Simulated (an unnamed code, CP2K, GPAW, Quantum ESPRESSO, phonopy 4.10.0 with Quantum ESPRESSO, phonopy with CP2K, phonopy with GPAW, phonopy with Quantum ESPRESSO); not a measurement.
**PtSe2 (P-3m1): modes at Γ in several programs**

Aim: the zone-centre modes of PtSe2 (P-3m1) from the forces on displaced atoms, in more than one program.

Calculated with Quantum ESPRESSO 7.5; DFT LDA, scalar-relativistic, plane waves, JTH PAW pseudopotentials (first level).

## Step 1: Starting point

The cell holds 3 atoms: 1 Pt and 2 Se. Its edges and angles: a = 3.650 Å, b = 3.650 Å, c = 20.000 Å, α = 90.0°, β = 90.0°, γ = 120.0°. Vacuum lies along c.

## Step 2: A probe with smearing

A cheap run with smearing and empty bands tells whether the crystal has a gap, which sets the smearing width and the k meshes later on.

This step: DFT LDA, scalar-relativistic, plane waves, PAW; PAW set soft_1 (unnamed code).

input.yaml

```yaml
crystal:
  lattice:
    - [3.65, 0.0, 0.0]
    - [-1.825, 3.16099, 0.0]
    - [0.0, 0.0, 20.0]
  atoms:
    - { symbol: Pt, position: [0.0, 0.0, 0.5] }
    - { symbol: Se, position: [0.333333, 0.666667, 0.57659] }
    - { symbol: Se, position: [0.666667, 0.333333, 0.42341] }
kpoints:
  mp_grid: { grid: [6, 6, 1] }
hamiltonian:
  xc: lda
  pseudopotentials: { kind: paw, paw: { folder: soft_1 }, xc_functional: pbe }
scf:
  occupations: { method: gaussian, width: 0.1 }
output:
  forces: true
  stress: true
  eigenvalues: true
```

On the command line:

```
$ dft run input.yaml --threads 2 --pin off --max-ram 5120MiB --backend cpu --events-out ev --progress --plain --runs-dir out
```

Numbers of over 12 decimals in the logs are rounded to 6 here.

The program printed:

```text
Warning: the atoms were moved onto the symmetric positions of the space group found under crystal.symmetry.tolerance 1.0e-5 (fractional; no operation is sought that the atoms, as they stand in a round, miss by more than twice it, and no atom is moved by as much as it), and the run uses the moved positions. Before a round's move an operation carried an atom to 3.65e-6 Å from where it should land, the largest such dist [...]
Engine: dft, aarch64-unknown-linux-gnu
Pseudopotentials: kind: paw
Pseudopotential: Pt, paw, valence charge 18, recommended cutoff 420 eV (normal), soft_1/Pt.paw
Pseudopotential: Se, paw, valence charge 16, recommended cutoff 420 eV (normal), soft_1/Se.paw
Functional definition: SPW92
  exchange = slater_x
  correlation = pw_c
Crystal: 3 atoms, lattice volume = 230.752 Å³
Basis set: ecut = 420 eV, 4411 PW (Γ)
[...]
E_smearing   = -0.000000  (= −TS)
  E_closure    = -0.000000  (closes the sum)
  Σ components = -23013.216113   (vs F -23013.216113, Δ=0.00e0)
--- Forces (eV/Å), atoms counted from 1 ---
  atom   1  Pt    -0.00000000     0.00000000     0.00000000
  atom   2  Se    -0.00000000    -0.00000000    -2.32511735
  atom   3  Se     0.00000000     0.00000000     2.32511735
  max |Σ_I F_I| component: 4.44e-16 eV/Å
--- Stress (GPa, compression-positive) ---
       -2.910139       0.000000      -0.000000
        0.000000      -2.910139      -0.000000
       -0.000000      -0.000000      -4.944416
  P = ⅓ Tr σ = -3.5882 GPa (-35.882 kbar)
--- Band table (eV; the first three rows and the last of 7) ---
  k-point 0: bands = [... 21 lower, -2.8895, -2.3195, -0.8941, -0.8941, 1.3012, 1.3012, 2.8658, 4.1893, ... 1 higher]
  k-point 1: bands = [... 21 lower, -3.2868, -1.9634, -1.3864, -0.9537, 0.0767, 1.0352, 3.8311, 4.5644, ... 1 higher]
  k-point 2: bands = [... 21 lower, -3.5117, -2.8240, -1.8523, -1.5860, 0.2895, 0.9297, 3.4211, 4.9136, ... 1 higher]
  k-point 6: bands = [... 21 lower, -3.6609, -3.1317, -2.0081, -2.0081, 0.2110, 0.2110, 3.7847, 6.2890, ... 1 higher]
[key lines of the parts left out:]
SCF converged after 9 iterations
Free energy (F): -23013.216113 eV
Fermi energy:    -0.423818 eV
```

Run time: 1.9 s. Hardware: 2 threads of Arm Neoverse V1, shared host; peak memory 0.43 GiB; 3.6 s of CPU time.

Numbers from this step:

- gap on the k-mesh: 0.9608 eV
- area per atom: 3.846 Å²

A gap of 0.96 eV opens on this mesh, so the crystal is taken as an insulator.

## Step 3: Relaxing the cell, Quantum ESPRESSO LDA

A level has its own equilibrium cell, which is sought here; levels that aren't relaxed below take the first one's cell. Plane waves with JTH PAW potentials: the basis doesn't move with the atoms and converges with the cutoff.

This step: DFT LDA, scalar-relativistic, plane waves, JTH PAW pseudopotentials (Quantum ESPRESSO 7.5).

relax.py

```python
import os
import numpy as np
from ase.io import read, write
from ase.calculators.espresso import Espresso, EspressoProfile
from ase.constraints import FixSymmetry
from ase.optimize import BFGS
from ase.filters import FrechetCellFilter

def calculator(label):
    return Espresso(profile=EspressoProfile(command='mpirun -n 2 pw.x -nk 2', pseudo_dir=os.path.abspath('pseudo')), directory=label,
                    pseudopotentials={'Pt': 'Pt.upf', 'Se': 'Se.upf'}, kpts=(9, 9, 1),
                    input_data=dict(ecutwfc=54.0, ecutrho=270.0, occupations='smearing', smearing='gaussian', degauss=0.002, conv_thr=1e-10,
                                    mixing_beta=0.7, electron_maxstep=200, tprnfor=True, tstress=True))

atoms = read('POSCAR')
atoms.set_constraint(FixSymmetry(atoms, symprec=1e-3))
atoms.calc = calculator('relax')
opt = BFGS(FrechetCellFilter(atoms, mask=[1, 1, 0, 0, 0, 1]), trajectory='relax.traj')
if not opt.run(fmax=0.002, steps=80):
    raise RuntimeError('relaxation not converged')
print('cell', atoms.cell.cellpar().round(4), 'volume per atom', round(atoms.get_volume() / len(atoms), 4))
```

POSCAR

```
Pt Se
 1.0000000000000000
     3.6499999999999999    0.0000000000000000    0.0000000000000000
    -1.8250000000000000    3.1609900000000000    0.0000000000000000
     0.0000000000000000    0.0000000000000000   20.0000000000000000
 Pt  Se 
   1   2
Direct
  0.0000000000000000  0.0000000000000000  0.5000000000000000
  0.3333330000000000  0.6666670000000000  0.5765900000000000
  0.6666670000000000  0.3333330000000000  0.4234100000000000
```

On the command line:

```
$ python relax.py
```

The program printed:

```text
[clock times left out]
Step          Energy          fmax
BFGS:    0   -14866.911812        2.293865
BFGS:    1   -14867.097631        1.920104
BFGS:    2   -14867.353506        1.186405
BFGS:    3   -14867.396551        0.401124
BFGS:    4   -14867.407369        0.405861
BFGS:    5   -14867.469475        0.140391
BFGS:    6   -14867.470781        0.030836
BFGS:    7   -14867.470842        0.000549
cell [  3.6755   3.6755  20.      90.      90.     120.    ] volume per atom 77.9971
```

Step by step:

```tsv
step	energy less that of the first step (eV)	largest force (eV/Å)	volume (Å³)
1	0.0000	2.2939	230.75
2	-0.1858	1.9201	227.73
3	-0.4417	0.3674	216.42
4	-0.4847	0.4011	220.59
5	-0.4956	0.3339	221.35
6	-0.5577	0.0966	232.61
7	-0.5590	0.0270	233.77
8	-0.5590	0.0005	233.99
```

```tsv
cell as run	before	after	change
a (Å)	3.650	3.676	+0.7 %
b (Å)	3.650	3.676	+0.7 %
```

The atoms that moved most (Å, along periodic axes as changes of fractional coordinates times the final cell, across vacuum about the mean position):

```tsv
atom	dx	dy	dz	length
Se2	0.000	0.000	-0.238	0.238
Se3	0.000	0.000	0.238	0.238
```

The relaxed structure:

```cif
data_structure
_symmetry_space_group_name_H-M 'P 1'
_symmetry_Int_Tables_number 1
_cell_length_a 3.6755
_cell_length_b 3.6755
_cell_length_c 20.0000
_cell_angle_alpha 90.000
_cell_angle_beta 90.000
_cell_angle_gamma 120.000
_cell_volume 233.99
loop_
_atom_site_label
_atom_site_type_symbol
_atom_site_fract_x
_atom_site_fract_y
_atom_site_fract_z
_atom_site_occupancy
Pt1 Pt 0.00000 0.00000 0.50000 1
Se2 Se 0.33333 0.66667 0.56469 1
Se3 Se 0.66667 0.33333 0.43531 1
```

Worked out from the results:

| Property | Result |
| --- | --- |
| area per atom | 3.9 Å² |

The cutoff is raised for this step, since the stress converges more slowly than the forces and a low one would shrink the cell.

## Step 4: Displaced cells, Quantum ESPRESSO LDA (own cell)

At the zone centre all cells move alike, so single atoms of the unit cell are moved, by 0.03 Å along the few directions that symmetry leaves unlike. In this tall cell the chosen directions point almost along c, so the in-plane shifts are only some thousandths of an Å and the in-plane and shear modes carry more noise.

forces.py

```python
import os
import numpy as np
from ase.io import read, write
from ase.calculators.espresso import Espresso, EspressoProfile
from glob import glob

def calculator(label):
    return Espresso(profile=EspressoProfile(command='mpirun -n 2 pw.x -nk 2', pseudo_dir=os.path.abspath('pseudo')), directory=label,
                    pseudopotentials={'Pt': 'Pt.upf', 'Se': 'Se.upf'}, kpts=(9, 9, 1),
                    input_data=dict(ecutwfc=40.0, ecutrho=200.0, occupations='smearing', smearing='gaussian', degauss=0.002, conv_thr=1e-10,
                                    mixing_beta=0.7, electron_maxstep=200, tprnfor=True, tstress=False))

forces = []
for name in sorted(glob('POSCAR-*')):
    atoms = read(name, format='vasp')
    atoms.calc = calculator(name.replace('POSCAR', 'disp'))
    forces.append(atoms.get_forces())
    print(name, 'energy', round(atoms.get_potential_energy(), 6), 'eV  largest force', round(float(abs(forces[-1]).max()), 5), 'eV/A', flush=True)
np.save('forces.npy', np.array(forces))
```

POSCAR

```
Pt Se
 1.0000000000000000
     3.6755254180970667    0.0000000000000000    0.0000000000000000
    -1.8377627090485333    3.1830983843274798    0.0000000000000000
     0.0000000000000000    0.0000000000000000   20.0000000000000000
 Pt  Se 
   1   2
Direct
  0.0000000000000000  0.0000000000000000  0.5000000000000000
  0.3333333333333333  0.6666666666666665  0.5646856000000000
  0.6666666666666666  0.3333333333333333  0.4353144000000000
```

displace.py

```python
import phonopy
from phonopy.interface.calculator import read_crystal_structure, write_supercells_with_displacements

cell, info = read_crystal_structure('POSCAR', interface_mode='vasp')
ph = phonopy.Phonopy(cell, supercell_matrix=[1, 1, 1], primitive_matrix='P')
ph.generate_displacements(distance=0.03)
write_supercells_with_displacements('vasp', ph.supercell, ph.supercells_with_displacements)
ph.save('phonopy_disp.yaml')
print(len(ph.supercells_with_displacements), 'displaced supercells of', len(ph.supercell), 'atoms')
```

On the command line:

```
$ python displace.py
$ python forces.py
```

The program printed:

```text
POSCAR-001 energy -14867.460959 eV  largest force 0.5245 eV/A
POSCAR-002 energy -14867.464252 eV  largest force 0.31004 eV/A
POSCAR-003 energy -14867.463918 eV  largest force 0.33119 eV/A
```

Hardware: 2 MPI ranks.

The largest force components lie between 0.31 and 0.52 eV/Å. The forces are taken at 40 Ry, well under the cutoff of the relaxation, so they carry a larger basis error.

## Step 5: Force constants by phonopy, Quantum ESPRESSO LDA (own cell)

Forces over shifts give the constants, symmetry fills in the rest, and the drift of the forces is removed so that the acoustic modes vanish at Γ.

phonons.py

```python
import numpy as np
import phonopy

ph = phonopy.load('phonopy_disp.yaml', produce_fc=False, is_nac=False)
f = np.load('forces.npy')
ph.forces = f - f.mean(axis=1, keepdims=True)
ph.produce_force_constants()
ph.symmetrize_force_constants()
ph.run_qpoints([[0, 0, 0]])
print('THz', np.round(ph.qpoints.frequencies[0], 3))
ph.set_irreps([0, 0, 0], degeneracy_tolerance=0.05)
ph.show_irreps()
```

On the command line:

```
$ python phonons.py
```

The program printed:

```text
THz [-0.    -0.     0.     5.491  5.491  6.305  6.974  6.974  7.056]

-------------------------------
  Irreducible representations
-------------------------------
q-point: [0. 0. 0.]
Point group: -3m
Point group at q-point: -3m

Original rotation matrices:

     1         2         3         4         5         6
 --------  --------  --------  --------  --------  --------
  1  0  0  -1  0  0   0 -1  0   0  1  0  -1  1  0   1 -1  0
  0  1  0   0 -1  0   1 -1  0  -1  1  0  -1  0  0   1  0  0
  0  0  1   0  0 -1   0  0  1   0  0 -1   0  0  1   0  0 -1

     7         8         9        10        11        12
 --------  --------  --------  --------  --------  --------
  0  1  0   0 -1  0   1 -1  0  -1  1  0  -1  0  0   1  0  0
  1  0  0  -1  0  0   0 -1  0   0  1  0  -1  1  0   1 -1  0
  0  0 -1   0  0  1   0  0 -1   0  0  1   0  0 -1   0  0  1

Transformation matrix:

 1.000  0.000  0.000
 0.000  1.000  0.000
 0.000  0.000  1.000

Rotation matrices after transformation matrix:

     E         i        C3        S6        C3        S6
 --------  --------  --------  --------  --------  --------
  1  0  0  -1  0  0   0 -1  0   0  1  0  -1  1  0   1 -1  0
  0  1  0   0 -1  0   1 -1  0  -1  1  0  -1  0  0   1  0  0
  0  0  1   0  0 -1   0  0  1   0  0 -1   0  0  1   0  0 -1

    C2'       sgd       C2'       sgd       C2'       sgd
 --------  --------  --------  --------  --------  --------
  0  1  0   0 -1  0   1 -1  0  -1  1  0  -1  0  0   1  0  0
  1  0  0  -1  0  0   0 -1  0   0  1  0  -1  1  0   1 -1  0
  0  0 -1   0  0  1   0  0 -1   0  0  1   0  0 -1   0  0  1

Character table:

  1 (  -0.000): Not found. Try adjusting tolerance value in IRREPS.
    ( 3,   0.0) ( 3, 180.0) ( 0,   0.0) ( 0,   0.0) ( 0,   0.0) ( 0,   0.0)
    ( 1, 180.0) ( 1,   0.0) ( 1, 180.0) ( 1,   0.0) ( 1, 180.0) ( 1,   0.0)

  4 (   5.491): Eg
    ( 2,   0.0) ( 2,   0.0) ( 1, 180.0) ( 1, 180.0) ( 1, 180.0) ( 1, 180.0)
    ( 0,   0.0) ( 0,   0.0) ( 0,   0.0) ( 0,   0.0) ( 0,   0.0) ( 0,   0.0)

  6 (   6.305): A1g
    ( 1,   0.0) ( 1,   0.0) ( 1,   0.0) ( 1,   0.0) ( 1,   0.0) ( 1,   0.0)
    ( 1,   0.0) ( 1,   0.0) ( 1,   0.0) ( 1,   0.0) ( 1,   0.0) ( 1,   0.0)

  7 (   6.974): Eu
    ( 2,   0.0) ( 2, 180.0) ( 1, 180.0) ( 1,   0.0) ( 1, 180.0) ( 1,   0.0)
    ( 0,   0.0) ( 0,   0.0) ( 0,   0.0) ( 0,   0.0) ( 0,   0.0) ( 0,   0.0)

  9 (   7.056): A2u
    ( 1,   0.0) ( 1, 180.0) ( 1,   0.0) ( 1, 180.0) ( 1,   0.0) ( 1, 180.0)
    ( 1, 180.0) ( 1,   0.0) ( 1, 180.0) ( 1,   0.0) ( 1, 180.0) ( 1,   0.0)
```

Numbers from this step:

```
highest optical zone-centre mode (no LO-TO term) : 235.3 cm⁻¹
lowest optical zone-centre mode                  : 183.2 cm⁻¹
```

No LO-TO term; unit eigenvectors of the mass-weighted matrix. Modes at Γ, with each element's share of the kinetic energy:

```tsv
mode	frequency (cm⁻¹)	Pt %	Se %
1	0.0	55	45
2	0.0	55	45
3	0.0	55	45
4	183.2	0	100
5	183.2	0	100
6	210.3	0	100
7	232.6	45	55
8	232.6	45	55
9	235.3	45	55
```

Displacements in mode 4 (183.2 cm⁻¹), the largest set to 1:
```
Pt1  0.00  0.00  0.00
Se2 -0.35 -1.00  0.00
Se3  0.35  1.00  0.00
```

Displacements in mode 9 (235.3 cm⁻¹), the largest set to 1:
```
Pt1  0.00  0.00  0.81
Se2  0.00  0.00 -1.00
Se3  0.00  0.00 -1.00
```

The lowest optical mode at Γ lies at 183 cm⁻¹.

## Step 6: The level's own cell, GPAW LDA

A level has its own equilibrium cell, which is sought here; levels that aren't relaxed below take the first one's cell. Plane waves don't move with the atoms and converge with the cutoff; the PAW setups add fixed atomic parts.

This step: DFT LDA, scalar-relativistic, plane waves, GPAW PAW setups (GPAW 26.7.0).

relax.py

```python
import os
import numpy as np
from ase.io import read, write
from gpaw import GPAW, PW, FermiDirac
from ase.constraints import FixSymmetry
from ase.optimize import BFGS
from ase.filters import FrechetCellFilter

def calculator(label):
    return GPAW(mode=PW(650), xc='LDA', kpts={'size': (9, 9, 1), 'gamma': True}, occupations=FermiDirac(0.01),
                convergence={'forces': 1e-4, 'density': 1e-7}, maxiter=200, txt=label + '.txt')

atoms = read('POSCAR')
atoms.set_constraint(FixSymmetry(atoms, symprec=1e-3))
atoms.calc = calculator('relax')
opt = BFGS(FrechetCellFilter(atoms, mask=[1, 1, 0, 0, 0, 1]), trajectory='relax.traj')
if not opt.run(fmax=0.002, steps=80):
    raise RuntimeError('relaxation not converged')
print('cell', atoms.cell.cellpar().round(4), 'volume per atom', round(atoms.get_volume() / len(atoms), 4))
```

POSCAR is that of step 4.

On the command line:

```
$ mpirun -n 2 gpaw python relax.py
```

The program printed:

```text
[clock times left out]
Step          Energy          fmax
BFGS:    0      -17.195306        0.091876
BFGS:    1      -17.195622        0.064171
BFGS:    2      -17.195890        0.006126
BFGS:    3      -17.195892        0.005500
BFGS:    4      -17.195898        0.000452
cell [  3.6691   3.6691  20.      90.      90.     120.    ] volume per atom 77.7255
cell [  3.6691   3.6691  20.      90.      90.     120.    ] volume per atom 77.7255
```

Relaxation path:

```tsv
step	energy less that of the first step (eV)	largest force (eV/Å)	volume (Å³)
1	0.0000	0.0704	233.99
2	-0.0003	0.0461	233.79
3	-0.0006	0.0061	233.34
4	-0.0006	0.0055	233.33
5	-0.0006	0.0003	233.18
```

```tsv
cell as run	before	after	change
a (Å)	3.676	3.669	-0.2 %
b (Å)	3.676	3.669	-0.2 %
```

The relaxed structure:

```
Pt Se
1.0
     3.66912    0.00000    0.00000
    -1.83456    3.17755    0.00000
     0.00000    0.00000   20.00000
Pt Se
1 2
Direct
  0.00000 0.00000 0.50000
  0.33333 0.66667 0.56459
  0.66667 0.33333 0.43541
```

Worked out from the results:

```
area per atom : 3.886 Å²
```

The cutoff is raised for this step, since the stress converges more slowly than the forces and a low one would shrink the cell.

## Step 7: Forces on displaced atoms, GPAW LDA (own cell)

In this tall cell the chosen directions point almost along c, so the in-plane shifts are only some thousandths of an Å and the in-plane and shear modes carry more noise.

forces.py

```python
import os
import numpy as np
from ase.io import read, write
from gpaw import GPAW, PW, FermiDirac
from glob import glob
from ase.parallel import parprint, world

def calculator(label):
    return GPAW(mode=PW(600), xc='LDA', kpts={'size': (9, 9, 1), 'gamma': True}, occupations=FermiDirac(0.01),
                convergence={'forces': 1e-4, 'density': 1e-7}, maxiter=200, txt=label + '.txt')

forces = []
for name in sorted(glob('POSCAR-*')):
    atoms = read(name, format='vasp')
    atoms.calc = calculator(name.replace('POSCAR', 'disp'))
    forces.append(atoms.get_forces())
    parprint(name, 'energy', round(atoms.get_potential_energy(), 6), 'eV  largest force', round(float(abs(forces[-1]).max()), 5), 'eV/A', flush=True)
if world.rank == 0:
    np.save('forces.npy', np.array(forces))
```

POSCAR

```
Pt Se
 1.0000000000000000
     3.6691221799143032    0.0000000000000000    0.0000000000000000
    -1.8345610899571516    3.1775530173947244    0.0000000000000000
     0.0000000000000000    0.0000000000000000   20.0000000000000000
 Pt  Se 
   1   2
Direct
  0.0000000000000000  0.0000000000000000  0.5000000000000000
  0.3333333333333333  0.6666666666666666  0.5645938000000000
  0.6666666666666665  0.3333333333333333  0.4354062000000000
```

displace.py is that of step 4.

On the command line:

```
$ python displace.py
$ mpirun -n 2 gpaw python forces.py
```

The program printed:

```text
POSCAR-001 energy -17.186992 eV  largest force 0.51731 eV/A
POSCAR-002 energy -17.190153 eV  largest force 0.30813 eV/A
POSCAR-003 energy -17.190005 eV  largest force 0.32349 eV/A
```

Hardware: 2 MPI ranks.

Worked out from the results:

* net force left over, by displaced cell: 1.00e-5, 1.00e-5, 0 eV/Å

The largest force components lie between 0.31 and 0.52 eV/Å.

[end of part 1 of 3]

[Host names and launcher messages were left out of these logs when they were recorded.]

[Logs are printed without paths, hosts, clocks, repeated set-up lines and the standing remarks that a program may print on its own settings, such as how far it seeks lower states.]

[Hosts, paths, dates, database ids (printed as entryN), source tags and the programs' standing remarks are cut or masked in the printed files.]
